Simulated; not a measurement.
# Simulated STM of 1T-TiSTe, 2 layers, AB, part 3 of 3

Aim: Tersoff-Hamann images and vacuum spectra of 1T-TiSTe, 2 layers, AB.

Plane-wave DFT, r2SCAN-D4, built-in PAW (the session's first sound run).

So far. Step 2 (Relaxation): The lattice constant a goes from 3.580 to 3.594 Å.

### 3. Images and spectra (continued)

Level of this step: plane-wave DFT, r2SCAN-D4, built-in PAW; Tersoff-Hamann images.

Density over a1 and a2. Constant height 4 Å over the top atom, sample bias +2 V.

Ten even steps from '_' (1.46 × 1e-5 e/Å³) to '@' (2.19 × 1e-5 e/Å³):
```
..::::::::::::::----------------------::::::::::::::..
::::::::::::::::::::::::::::::::::::::::::::::::::::::
::::::::::::::::::::::::::::::::::::::::::::::::::::::
::::::::................................::::::::::::::
::::::::..........__________..........::::::::::::::::
::::::::......________________......::::::::----------
--::::::....__________________....::::::--------------
----::::....________________....::::------==========--
----::::..__________________..::::----======++++======
==--::::..________________..::::--====++++++++++++++==
==--::::..______________..::::--====++************++==
==--::::..____________..::::--==++++****######****++++
==--::::..__________..::::--==++****####%%%%####****++
==--::::....____....::::--==++**####%%%%%%%%%%####**++
==--::::..........::::--==++**####%%%%@@@@%%%%####**++
==--::::........::::--==++**####%%@@@@@@@@@@%%####**++
==--::::......::::--====++**##%%@@@@@@@@@@@@%%##**++==
----::::....::::----==++**##%%%%@@@@@@@@@@%%%%##**++==
--::::::..::::::--==++****##%%@@@@@@@@@@@@%%##****++==
--::::::::::::----==++**##%%%%@@@@@@@@@@%%%%##**++==--
::::::::::::::--====++**##%%%%%%@@@@%%%%%%##**++====--
::::::::::::----==++++**####%%%%%%%%%%####**++++==----
::::::::::::----==++++****############****++++==----::
::::::::::::----====++******######******++====----::::
::::::::::::----====++++++********++++++====----::::::
....::::::::------======++++++++++======------::::::::
....::::::::::------================------::::::::::..
```
Columns: a1 from 0 to 0.963; rows upwards: a2 from 0 to 0.963.

Local density of states 4 A over the top atom against energy, zero at the Fermi level; values in e/(Å³ eV):

```
energy (eV)  mean over the cell  over S (atom 6)  over Ti (atom 5)
      -2.90              4.6e-7           1.4e-6            6.5e-8
      -2.70              5.6e-7           1.4e-6            1.9e-7
      -2.50              7.4e-7           1.1e-6            5.6e-7
      -2.30              1.1e-6           1.8e-6            7.6e-7
      -2.10              1.6e-6           2.7e-6            9.5e-7
      -1.90              1.5e-6           2.6e-6            8.7e-7
      -1.70              3.5e-6           4.9e-6            2.9e-6
      -1.50              2.7e-6           3.8e-6            2.3e-6
      -1.30              6.1e-7           8.4e-7            5.1e-7
      -1.10              2.3e-7           2.6e-7            2.3e-7
      -0.90              5.6e-8           7.1e-8            5.6e-8
      -0.70              4.4e-8           5.1e-8            4.7e-8
      -0.50              3.6e-8           4.5e-8            3.5e-8
      -0.30              1.7e-8           2.0e-8            1.8e-8
      -0.10              4.1e-8           7.3e-8            1.2e-8
       0.10              2.3e-6           3.8e-6            8.5e-7
       0.30              4.3e-6           6.4e-6            2.4e-6
       0.50              4.9e-6           6.7e-6            3.8e-6
       0.70              7.3e-7           8.1e-7            7.6e-7
       0.90              2.9e-7           2.9e-7            3.2e-7
       1.10              7.3e-6           1.1e-5            4.6e-6
       1.30              1.5e-5           1.9e-5            1.2e-5
       1.50              4.1e-5           4.8e-5            3.7e-5
       1.70              1.2e-5           1.4e-5            1.1e-5
       1.90                   0                0                 0
       2.10              2.3e-6           3.2e-6            1.2e-6
       2.30              1.4e-5           1.5e-5            1.0e-5
       2.50              5.0e-5           4.9e-5            4.8e-5
       2.70              7.0e-5           6.7e-5            7.1e-5
       2.90              3.7e-5           3.6e-5            3.9e-5
```

States from 0 to 3 eV. Table of planar mean of the window's density by height over the top atom:

```
height over the top atom (Å)  planar mean of the window's density (e/Å³)
                        1.50                                     0.00904
                        1.75                                     0.00524
                        2.00                                     0.00306
                        2.25                                     0.00181
                        2.50                                     0.00107
                        2.75                                      6.4e-4
                        3.00                                      3.9e-4
                        3.25                                      2.3e-4
                        3.50                                      1.4e-4
                        3.75                                      8.6e-5
                        4.00                                      5.2e-5
                        4.25                                      3.2e-5
                        4.50                                      1.9e-5
                        4.75                                      1.2e-5
                        5.00                                      7.2e-6
                        5.25                                      4.4e-6
                        5.50                                      2.7e-6
                        5.75                                      1.7e-6
                        6.00                                      1.0e-6
                        6.25                                      6.5e-7
                        6.50                                      4.0e-7
                        6.75                                      2.5e-7
```

Projected DOS per atom over height of the atomic layer and energy from the Fermi level. Layers: Te Ti S Te Ti S from below.

Ten even steps from '0' (0.0 states/eV) to '9' (5.8 states/eV), each cell a mean:
```
000000
000000
241141
031031
010010
000000
190190
020020
040040
020010
000000
000000
100100
100200
200200
301200
000000
101101
125125
002002
101101
213212
```
Columns: height of the atomic layer (Å) from 8.5 to 18.1 (not evenly spaced); rows upwards: energy from the Fermi level (eV) from -4.97 to 3.92.

Band density in the ca plane at fractional y = 0.000, with atoms of Ti and Te within 0.2 Å of it.

Ten steps, logarithmic in the rise over the least value, from '0' (0.00 Å⁻³) to '9' (0.15 Å⁻³), each cell a mean:
```
00000000000000000001224799842100000123332110
00000000000000000122345666642100001244454321
00000000000000000134444433332110001234554432
00000000000000001234444322222210000112334442
00000000000000001234544322222210000012234442
00000000000000001234444332222210000123444432
00000000000000000123444544432100001244554322
00000000000000000012235788742100001233443211
00000000000000000000123799831000000113321100
```
Columns run along c (16.0 Å, from fractional 0.05 to 0.66 of the cell), rows up along a (3.6 Å). Atoms in or near the plane, at fractional coordinates: Ti at (0.39, 0.00), Te at (0.56, 0.00).

Band density in the ca plane at fractional y = 0.000, with atoms of Ti and Te within 0.2 Å of it.

Values in Å⁻³, 5 rows by 16 columns, each cell a mean:
```
0.00 0.00 0.00 0.00 0.00 0.00 0.01 0.04 0.11 0.17 0.01 0.00 0.05 0.08 0.07 0.02
0.00 0.00 0.00 0.00 0.00 0.01 0.04 0.07 0.05 0.02 0.01 0.00 0.02 0.06 0.08 0.03
0.00 0.00 0.00 0.00 0.00 0.01 0.05 0.08 0.04 0.02 0.02 0.01 0.01 0.02 0.05 0.03
0.00 0.00 0.00 0.00 0.00 0.00 0.03 0.06 0.06 0.03 0.01 0.00 0.03 0.08 0.09 0.03
0.00 0.00 0.00 0.00 0.00 0.00 0.01 0.03 0.13 0.24 0.01 0.00 0.06 0.07 0.06 0.02
```
Columns run along c (16.0 Å, from fractional 0.05 to 0.66 of the cell), rows up along a (3.6 Å). Atoms in or near the plane, at fractional coordinates: Ti at (0.39, 0.00), Te at (0.56, 0.00).

Band density in the ca plane at fractional y = 0.000, with atoms of Ti and Te within 0.2 Å of it.

Ten steps, logarithmic in the rise over the least value, from '0' (0.00 Å⁻³) to '9' (0.62 Å⁻³), each cell a mean:
```
00000000000112234557998421113578656676431100
00000000000123445666666432112467766776432221
00000000001234566665434333212345666665433333
00000000001345666665433444321223455554334443
00000000001346666665333444321123345554334444
00000000001245666665433433321234556665333433
00000000001234556666544332212356777765433322
00000000000122345567887421113467766676432111
00000000000011234447998421113578656676431100
```
Columns run along c (16.0 Å, from fractional 0.11 to 0.71 of the cell), rows up along a (3.6 Å). Atoms in or near the plane, at fractional coordinates: Ti at (0.39, 0.00), Te at (0.56, 0.00).

By hand: a state at energy E under a flat barrier decays with κ = 0.512 √(barrier in eV) Å⁻¹. For the window at +0.8 V the mean barrier is 5.14 − (+0.40) = 4.74 eV, so κ = 1.12 Å⁻¹ for states at the zone centre; the fit gives 1.30 Å⁻¹. It is larger, as for states with momentum along the surface, which decay faster.

Over the biases and setpoints the corrugation runs from 0.073 to 0.85 Å.

### 4. The same run with other settings

A run with a changed input: it repeats the earlier run that gave the images with kpoints.mp_grid.grid from [18, 18, 1] to [5, 5, 1]; its output block differs too.

Contents of input.yaml:

```yaml
crystal:
  lattice:
    - [3.594476562, 0.0, 0.0]
    - [-1.797238281, 3.112908016, 0.0]
    - [0.0, 0.0, 26.607917578]
  atoms:
    - { symbol: Te, position: [0.6666666667, 0.3333333333, 0.3194537857] }
    - { symbol: Ti, position: [0.0, 0.0, 0.3896307137] }
    - { symbol: S, position: [0.3333333333, 0.6666666667, 0.4352277025] }
    - { symbol: Te, position: [0.0, 0.0, 0.5649386173] }
    - { symbol: Ti, position: [0.3333333333, 0.6666666667, 0.6352871237] }
    - { symbol: S, position: [0.6666666667, 0.3333333333, 0.6805462143] }
kpoints:
  mp_grid: { grid: [5, 5, 1] }
hamiltonian:
  xc: r2scan
  dispersion: d4
scf:
  occupations: { method: fermi_dirac, width: 0.05 }
  convergence: { dr2_threshold: 1.0e-09 }
  n_extra_bands: 13
efield:
  axis: 3
  dipole_correction: true
  ramp_position: 0.97
  ramp_width: 0.06
output:
  band_densities: [{ e_range: [-2.0, 0] }, { e_range: [0, 2.0] }]
  write_potential: true
  write_density: true
  volumetric_format: npy
```

Launch:

```
dft run input.yaml --threads 4 --pin off --max-ram 6144MiB --backend cpu --events-out ev --progress --plain --runs-dir out
```

Numbers of over 12 decimals in the logs are rounded to 6 here.

What it wrote:

```text
[...]
Crystal: 6 atoms, lattice volume = 297.723 Å³
Basis set: ecut = 500 eV, 7657 PW (Γ), exchange–correlation on 108×108×800 points (64 copies of the dense FFT grid, shifted against one another)
Bands: 47, of which v1, the nominal top of the filled ones, is band 34 counted from 1 (33 counted from 0)
Symmetry: 6 space group operations
[...]
k-points: 5 of 25 (time reversal used)
[...]
SCF iter   1: F=—  HF=-20817.652875 eV  |F-HF|=—  |Δ(HF+E_count)|=         —  Δρ=1.30e-2  dr2=2.22e0  dr2_τ=5.46e-2  ethr=1.77e-3  p=-0.076 e·Å  D=-4.60e-2 V/Å  ΔV_dip=1.22 eV  dr2_dipole=8.37e-1  V_vac-E_F(+/−)=5.32/4.09 eV  ⟨swp⟩=9.4  Hψ=1151  notcnv=0  defer=6
[...]
SCF iter  20: F=-20817.595176 eV  HF=-20817.595176 eV  |F-HF|=2.55e-11  |Δ(HF+E_count)|=  6.80e-10  Δρ=7.06e-8  dr2=6.91e-11  dr2_τ=6.83e-13  ethr=1.00e-12  p=-0.023 e·Å  D=-1.42e-2 V/Å  ΔV_dip=0.38 eV  dr2_dipole=3.46e-12  V_vac-E_F(+/−)=5.15/4.77 eV  ⟨swp⟩=2.8  Hψ=591  notcnv=0
SCF 1 converged in 20 iterations: F = -20817.595176 eV  dr2 = 6.91e-11
[...]
SCF converged after 20 iterations
[...]
Free energy (F): -20817.595176 eV
[...]
Internal energy: -20817.564896 eV  (E = F + TS)
E sigma→0 (E₀):  -20817.580036 eV
Entropy (-TS):   -0.030280 eV (-5.047 meV/atom)
Fermi energy:    1.762948 eV
Dipole field:    D = -0.014167 V/Å  (p = -0.023309 e·Å, saw-weighted, corrected)
Work function:   Φ+ = 5.1505 eV   Φ− = 4.7735 eV
[...]
--- Band table (eV; the first three rows and the last of 5) ---
  k-point 0: bands = [... 30 lower, 1.8996, 1.8996, 1.9243, 1.9243, 2.4785, 2.4785, 2.5330, 2.5330, ... 9 higher]
  k-point 1: bands = [... 30 lower, 0.0110, 0.3339, 1.0893, 1.1224, 2.0704, 2.1310, 3.0113, 3.0445, ... 9 higher]
  k-point 2: bands = [... 30 lower, -0.5361, -0.4197, 0.6150, 0.6597, 1.7652, 1.8533, 2.8911, 2.9167, ... 9 higher]
  k-point 4: bands = [... 30 lower, -0.9307, -0.8486, -0.7281, -0.5535, 2.2748, 2.3483, 2.8117, 2.8578, ... 9 higher]
--- Band densities, each state counted as filled ---
  window                                       electrons  max residual (eV)  cut levels
  e_range: [-2, 0]                              3.920000             2.6e-6           0
  e_range: [0, 2]                              12.320000             1.6e-4           0
```

Run time: 8.5 s. Hardware: 4 threads of Intel Xeon Platinum 8488C (Sapphire Rapids), shared host; peak memory 1.1 GiB.

```
                                    quantity  this run  earlier run  difference
              work function, upper face (eV)     5.150        5.142      0.0087
              work function, lower face (eV)     4.774        4.768      0.0053
               dipole along the normal (e·Å)  -0.02331     -0.02310     -2.1e-4
                decay constant at -2 V (Å⁻¹)     1.394        1.408      -0.014
corrugation at -2 V, setpoint from 2.5 Å (Å)    0.6509       0.7640       -0.11
                decay constant at +2 V (Å⁻¹)     1.129        1.088       0.041
corrugation at +2 V, setpoint from 2.5 Å (Å)    0.7100       0.6576       0.052
```

What moves beyond 0.01 in its unit (for the dipole 0.5 % and 5e-5 e·Å, for corrugations under 0.1 Å a tenth of their size): corrugation at -2 V, setpoint from 2.5 Å (-0.113 Å), corrugation at +2 V, setpoint from 2.5 Å (+0.0524 Å), decay constant at +2 V (+0.0406 Å⁻¹), dipole along the normal (-0.000209 e·Å) and decay constant at -2 V (-0.0142 Å⁻¹).

The change shows in the results, which are not taken further.

### 5. A changed input

An input spoilt on purpose, to show how the run answers: it repeats the earlier run that gave the images with crystal.lattice to [[2.87558125, 0.0, -0.0], [-1.43779062, 2.49032641, -0.0], [0.0, 0.0, 21.28633406]], and scf.max_iter set to 100; its output block differs too.

The cell differs from the one that the last finished run ended in (a 3.594 → 2.876 Å, b 3.594 → 2.876 Å, c 26.608 → 21.286 Å).

input.yaml, as its differences from that of step 4:

```diff
@@ -2,5 +2,5 @@
   lattice:
-    - [3.594476562, 0.0, 0.0]
-    - [-1.797238281, 3.112908016, 0.0]
-    - [0.0, 0.0, 26.607917578]
+    - [2.87558125, 0.0, 0.0]
+    - [-1.43779062, 2.49032641, 0.0]
+    - [0.0, 0.0, 21.28633406]
   atoms:
@@ -13,3 +13,3 @@
 kpoints:
-  mp_grid: { grid: [5, 5, 1] }
+  mp_grid: { grid: [18, 18, 1] }
 hamiltonian:
@@ -21,2 +21,3 @@
   n_extra_bands: 13
+  max_iter: 100
 efield:
```

What it wrote:

```text
[...]
Crystal: 6 atoms, lattice volume = 152.434 Å³
Basis set: ecut = 500 eV, 3821 PW (Γ), exchange–correlation on 96×96×640 points (64 copies of the dense FFT grid, shifted against one another)
Bands: 47, of which v1, the nominal top of the filled ones, is band 34 counted from 1 (33 counted from 0)
Symmetry: 6 space group operations
[...]
k-points: 37 of 324 (time reversal used)
[...]
SCF iter   1: F=—  HF=-20792.847645 eV  |F-HF|=—  |Δ(HF+E_count)|=         —  Δρ=1.53e-2  dr2=1.49e0  dr2_τ=5.40e-1  ethr=1.77e-3  p=-0.030 e·Å  D=-3.62e-2 V/Å  ΔV_dip=0.77 eV  dr2_dipole=7.32e-1  V_vac-E_F(+/−)=4.07/3.30 eV  ⟨swp⟩=10.6  Hψ=10423  notcnv=0  defer=110
[...]
SCF iter  12: F=-20793.244524 eV  HF=-20793.244524 eV  |F-HF|=7.28e-12  |Δ(HF+E_count)|=  6.26e-10  Δρ=1.29e-7  dr2=3.20e-11  dr2_τ=1.35e-12  ethr=1.00e-12  p=0.037 e·Å  D=4.42e-2 V/Å  ΔV_dip=-0.94 eV  dr2_dipole=1.63e-12  V_vac-E_F(+/−)=3.92/4.86 eV  ⟨swp⟩=4.4  Hψ=5199  notcnv=0
SCF 1 converged in 12 iterations: F = -20793.244524 eV  dr2 = 3.20e-11
[...]
SCF converged after 12 iterations
[...]
Free energy (F): -20793.244524 eV
[...]
Internal energy: -20793.234991 eV  (E = F + TS)
E sigma→0 (E₀):  -20793.239757 eV
Entropy (-TS):   -0.009533 eV (-1.589 meV/atom)
Fermi energy:    7.913352 eV
Dipole field:    D = 0.044176 V/Å  (p = 0.037214 e·Å, saw-weighted, corrected)
Work function:   Φ+ = 3.9246 eV   Φ− = 4.8650 eV
[...]
--- Band table (eV; the first three rows and the last of 37) ---
  k-point 0: bands = [... 30 lower, 8.0141, 8.0141, 8.1241, 8.1241, 9.6686, 11.1329, 11.9096, 11.9096, ... 9 higher]
  k-point 1: bands = [... 30 lower, 7.8222, 7.9018, 7.9480, 8.0146, 9.6506, 10.8274, 11.7455, 12.0037, ... 9 higher]
  k-point 2: bands = [... 30 lower, 7.2758, 7.4724, 7.6308, 7.7528, 9.5592, 10.2501, 11.5268, 12.1937, ... 9 higher]
  k-point 36: bands = [... 30 lower, 4.0130, 4.4359, 5.1011, 5.4279, 9.4865, 9.5045, 9.6227, 9.9195, ... 9 higher]
--- Band densities, each state counted as filled ---
  window                                       electrons  max residual (eV)  cut levels
  e_range: [-2, 0]                              5.000000             3.6e-6           0
  e_range: [0, 2]                               3.919753             4.8e-4           0
```

Elapsed: 16 s, on 4 threads; peak memory 1 GiB.

```
                                    quantity  this run  earlier run  difference
              work function, upper face (eV)     3.925        5.142        -1.2
              work function, lower face (eV)     4.865        4.768       0.097
               dipole along the normal (e·Å)   0.03721     -0.02310       0.060
                decay constant at -2 V (Å⁻¹)     1.326        1.408      -0.082
corrugation at -2 V, setpoint from 2.5 Å (Å)    0.4191       0.7640       -0.34
                decay constant at +2 V (Å⁻¹)    0.8308        1.088       -0.26
corrugation at +2 V, setpoint from 2.5 Å (Å)    0.3518       0.6576       -0.31
```

What moves beyond 0.01 in its unit (for the dipole 0.5 % and 5e-5 e·Å, for corrugations under 0.1 Å a tenth of their size): dipole along the normal (+0.0603 e·Å), work function, upper face (-1.22 eV), corrugation at -2 V, setpoint from 2.5 Å (-0.345 Å), corrugation at +2 V, setpoint from 2.5 Å (-0.306 Å) and decay constant at +2 V (-0.258 Å⁻¹), among others.

The fault (a lattice far too small) shows in the results, which are not taken further.

### 6. Outcome

```
work function                                                         : 5.14 eV
filled states, sample bias -0.8 V, setpoint the mean density at 2.5 Å : corrugation 0.84 Å, highest over S
filled states, sample bias -0.8 V, setpoint the mean density at 4 Å   : corrugation 0.20 Å, highest over S
filled states, sample bias -2 V, setpoint the mean density at 2.5 Å   : corrugation 0.76 Å, highest over S
filled states, sample bias -2 V, setpoint the mean density at 4 Å     : corrugation 0.22 Å, highest over S
filled states, sample bias -3 V, setpoint the mean density at 2.5 Å   : corrugation 0.85 Å, highest over S
filled states, sample bias -3 V, setpoint the mean density at 4 Å     : corrugation 0.27 Å, highest over S
empty states, sample bias +0.8 V, setpoint the mean density at 2.5 Å  : corrugation 0.57 Å, highest over S
empty states, sample bias +0.8 V, setpoint the mean density at 4 Å    : corrugation 0.32 Å, highest over S
empty states, sample bias +2 V, setpoint the mean density at 2.5 Å    : corrugation 0.66 Å, highest over S
empty states, sample bias +2 V, setpoint the mean density at 4 Å      : corrugation 0.19 Å, highest over S
empty states, sample bias +3 V, setpoint the mean density at 2.5 Å    : corrugation 0.39 Å, highest over S
empty states, sample bias +3 V, setpoint the mean density at 4 Å      : corrugation 0.073 Å, highest over S
```

In words: The bright spots lie over S in the filled states and over S in the empty states, with corrugations from 0.073 to 0.85 Å. Between 3 and 5 Å the density falls as exp(−2κz) with κ from 1.00 to 1.47 Å⁻¹, so the current drops by a factor of 7.3 to 19 per ångström. The Tersoff-Hamann model takes an s-wave tip and leaves out forces between tip and sample. Images nearer than 3 Å are at the edge of what it can describe. The main runs have no spin polarisation; a magnetic state could lie lower and would change these results. Spin-orbit coupling is left out, which matters for the bands of elements this heavy.

[Logs are printed without paths, hosts, clocks, repeated set-up lines and the standing remarks that a program may print on its own settings, such as how far it seeks lower states.]

[Hosts, paths, dates, database ids (printed as entryN), source tags and the programs' standing remarks are cut or masked in the printed files.]
